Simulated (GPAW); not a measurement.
# 1 ML Cr on Au(001), 3 substrate layers: parallel, opposed and spinless runs

Wanted: the moments of 1 ML Cr on Au(001), 3 substrate layers and the energy of each order that was tried.

Calculated with GPAW 26.7.0; PBE; plane waves with GPAW's PAW setups, scalar-relativistic.

## Step 1: Set-up

The cell holds 4 atoms: 3 Au and 1 Cr. Cell: a = 2.878 Å, b = 2.878 Å, c = 19.873 Å, α = 90.0°, β = 90.0°, γ = 90.0°. pseudomorphic film on the substrate's lattice, hard-sphere layer spacings, unrelaxed, 14 A of vacuum. Vacuum lies along c.

## Step 2: Run 1 (ferro +)

The parallel start comes first: it fits the smallest cell, keeps the most symmetry and shows whether parallel moments form.

Input file order1.py:

```python
import json
import numpy as np
from ase import Atoms
from ase.parallel import paropen, parprint
from gpaw import GPAW

atoms = Atoms(['Au', 'Au', 'Au', 'Cr'],
    cell=[[2.877925, 0.0, 0.0],
         [0.0, 2.877925, 0.0],
         [0.0, 0.0, 19.8732]],
    scaled_positions=[[0.0, 0.0, 0.352233],
         [0.5, 0.5, 0.454632],
         [0.0, 0.0, 0.557032],
         [0.5, 0.5, 0.647767]],
    pbc=True,
    magmoms=[0.0, 0.0, 0.0, 2.5])
atoms.calc = GPAW(mode={'name': 'pw', 'ecut': 500},
    xc='PBE',
    kpts={'size': (12, 12, 1), 'gamma': True},
    occupations={'name': 'fermi-dirac', 'width': 0.05},
    convergence={'density': 1e-05, 'energy': 1e-05},
    maxiter=250,
    symmetry={'tolerance': 1e-4},
    txt='order1.txt')
e = atoms.get_potential_energy(force_consistent=True)
res = {'free_energy': e, 'energy_sigma0': atoms.get_potential_energy(), 'fermi_energy': atoms.calc.get_fermi_level()}
res['moments'] = atoms.get_magnetic_moments().tolist()
res['total'] = atoms.get_magnetic_moment()
parprint('site moments (muB):', np.round(res['moments'], 3))
parprint(f"total moment: {res['total']:.3f} muB")
parprint(f'free energy: {e:.6f} eV')
atoms.calc.write('order1.gpw')
with paropen('results.json', 'w') as f:
    json.dump(res, f)
```

Run with:

```
> OMP_NUM_THREADS=1 mpirun -n 4 gpaw python order1.py > order1.log
```

Planned after this: order 2, typed as antiferro q=(0,1/2,0) +-; start 3: antiferro q=(1/2,1/2,0) +-; start 4: no spin polarisation; the states side by side. Settings of the main run: cutoff 500 eV, 6×12×1 k-mesh, fermi-dirac occupations, smearing width 0.05 eV, mesh matched on, collinear spin, starting moments 0 0 0 0 0 0 2.5 -2.5 μB.

Q: Predict the largest site moment.

Opposed moments of equal size cancel, so the cell has no net moment. Symmetry leaves 4 kinds of site among the 8 atoms, and equivalent atoms carry values of equal size. The lowest state found is antiferromagnetic, reached from the start antiferro q=(1/2,1/2,0) +-, with moments up to 3.41 μB.

```
lowest state found                 : antiferromagnetic (started as antiferro q=(1/2,1/2,0) +-)
largest site moment                : 3.41 μB
next state                         : antiferromagnetic, 98.4 meV a seeded atom higher
energy gained by spin polarisation : 1339 meV a seeded atom
```

The next state costs 98 meV a seeded atom. This is the lowest of 4 finished starts, no proof of the ground state.

Wall times in the study that this comes from, which may hold more runs than are used here (GPAW, whole script, PBE, CrAu3, cutoff 500 eV), all on 4 MPI ranks of Arm Neoverse V1, shared host:

| atoms | k-mesh | runs | wall time |
| --- | --- | --- | --- |
| 4 | 12×12×1 | 2 | 46 to 59 s each |
| 8 | 12×6×1 | 1 | 4.9 min |
| 8 | 6×12×1 | 1 | 7.8 min |

[Logs and program files are shortened in this print: banners, set-up blocks, solver, clock and traceback lines can be left out without a mark of their own.]

[Logs are printed without paths, hosts, clocks, repeated set-up lines and the standing remarks that a program may print on its own settings, such as how far it seeks lower states.]

[Hosts, paths, dates, database ids (printed as entryN), source tags and the programs' standing remarks are cut or masked in the printed files.]

[Where a cell is said to come from a database of computed structures, the database is the Materials Project.]
